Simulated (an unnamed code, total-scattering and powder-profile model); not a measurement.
## Reading a pair distribution function

The sample is crystalline TiMnAg2S4. Simulated PDF in the usual small-box form: Gaussian pair peaks weighted by bi bj/⟨b⟩² (atomic numbers for X-rays), the baseline −4πρ₀r, resolution damping and a Fourier cut at Qmax. Settings: X-ray weights (bi = Z), Uiso Ag 0.0093, Mn 0.0135, Ti 0.0125, S 0.0145 Å², Qmax 27 Å⁻¹, Qdamp 0.045 Å⁻¹, Qbroad 0.017 Å⁻¹, δ₂ 2 Å², r up to 10.0 Å.

r in Å, G in Å⁻²: 0.90 -0.5, 1.00 -0.6, 1.10 -0.7, 1.20 -0.7, 1.30 -0.8, 1.40 -0.8, 1.50 -0.9, 1.60 -0.9, 1.70 -1.0, 1.80 -1.1, 1.90 -1.1, 2.00 -1.1, 2.10 -0.8, 2.20 -0.1, 2.30 1.1, 2.40 2.1, 2.50 2.0, 2.60 0.6, 2.70 -0.9, 2.80 -1.5, 2.90 -1.7, 3.00 -1.8, 3.10 -1.8, 3.20 -1.9, 3.30 -1.9, 3.40 -1.9, 3.50 -1.7, 3.60 -1.0, 3.70 1.0, 3.80 4.4, 3.90 6.5, 4.00 5.0, 4.10 1.6, 4.20 -0.6, 4.30 -0.8, 4.40 0.5, 4.50 2.1, 4.60 2.4, 4.70 1.3, 4.80 -0.5, 4.90 -1.9, 5.00 -2.5, 5.10 -2.8, 5.20 -2.7, 5.30 -2.0, 5.40 -0.8, 5.50 0.2, 5.60 0.1, 5.70 -0.6, 5.80 -0.7, 5.90 0.0, 6.00 0.4, 6.10 -0.2, 6.20 -1.4, 6.30 -2.5, 6.40 -2.7, 6.50 -1.8, 6.60 0.8, 6.70 4.4, 6.80 6.0, 6.90 4.6, 7.00 2.1, 7.10 0.8, 7.20 0.1, 7.30 -0.9, 7.40 -2.0, 7.50 -2.6, 7.60 -2.3, 7.70 -0.8, 7.80 0.9, 7.90 1.4, 8.00 1.2, 8.10 1.0, 8.20 0.6, 8.30 -0.3, 8.40 -1.1, 8.50 -0.9, 8.60 0.6, 8.70 2.1, 8.80 2.0, 8.90 0.7, 9.00 -0.7, 9.10 -1.9, 9.20 -2.9, 9.30 -3.4, 9.40 -3.3, 9.50 -2.4, 9.60 -1.3, 9.70 -0.8, 9.80 -0.6, 9.90 -0.8, 10.00 -1.0

**Question.** Assign the peaks at low r and give the coordination.

| maximum (Å) | G (Å⁻²) | heaviest pairs near it |
| --- | --- | --- |
| 2.45 | 2.2 | Ag–S 2.486 Å, 4 per Ag on average; Mn–S 2.353 Å, 4 per Mn on average; Ti–S 2.281 Å, 4 per Ti on average |
| 3.91 | 6.6 | Ag–Mn 3.930 Å, 4 per Ag on average; Ag–Ag 3.889 Å, 4 per Ag on average; Ag–Ti 3.930 Å, 4 per Ag on average |

Weights bi bj/⟨b⟩² an atom pair: Ag–Ag 3.36, Ag–Mn 1.79, Ag–Ti 1.57, Ag–S 1.15, Mn–Mn 0.95, Mn–Ti 0.84, Mn–S 0.61, Ti–Ti 0.74, Ti–S 0.54, S–S 0.39.

Some elements scatter nearly alike (Mn and Ti), so their split among the neighbours comes from the model, not from G(r).

Below the shortest distance G follows −4πρ₀r with ρ₀ = 0.0471 Å⁻³, a slope of -0.592 Å⁻³. The cut at Qmax adds ripples of period 2π/Qmax = 0.23 Å.

The structure:

Space group I-42m (no. 121), a = 5.4999 Å, c = 11.2324 Å.

```csv
site,atom,x,y,z
4d,Ag,0,1/2,1/4
2a,Mn,0,0,0
2b,Ti,1/2,1/2,0
8i,S,0.7555,0.7555,0.3879
```

The structure is made up (other elements in a known structure type) and was relaxed with DFT (PBEsol) in that symmetry; it need not be stable.

The run (unnamed code, cell relaxation, PBEsol, spin-polarised, TiMnAg2S4, 8 atoms, k-mesh 7×7×7, cutoff 420 eV) took 1.8 min on 4 threads of AMD EPYC 9R14 (Zen 4), shared host.

[Logs are printed without paths, hosts, clocks, repeated set-up lines and the standing remarks that a program may print on its own settings, such as how far it seeks lower states.]

[A formula made up here can match a known compound.]
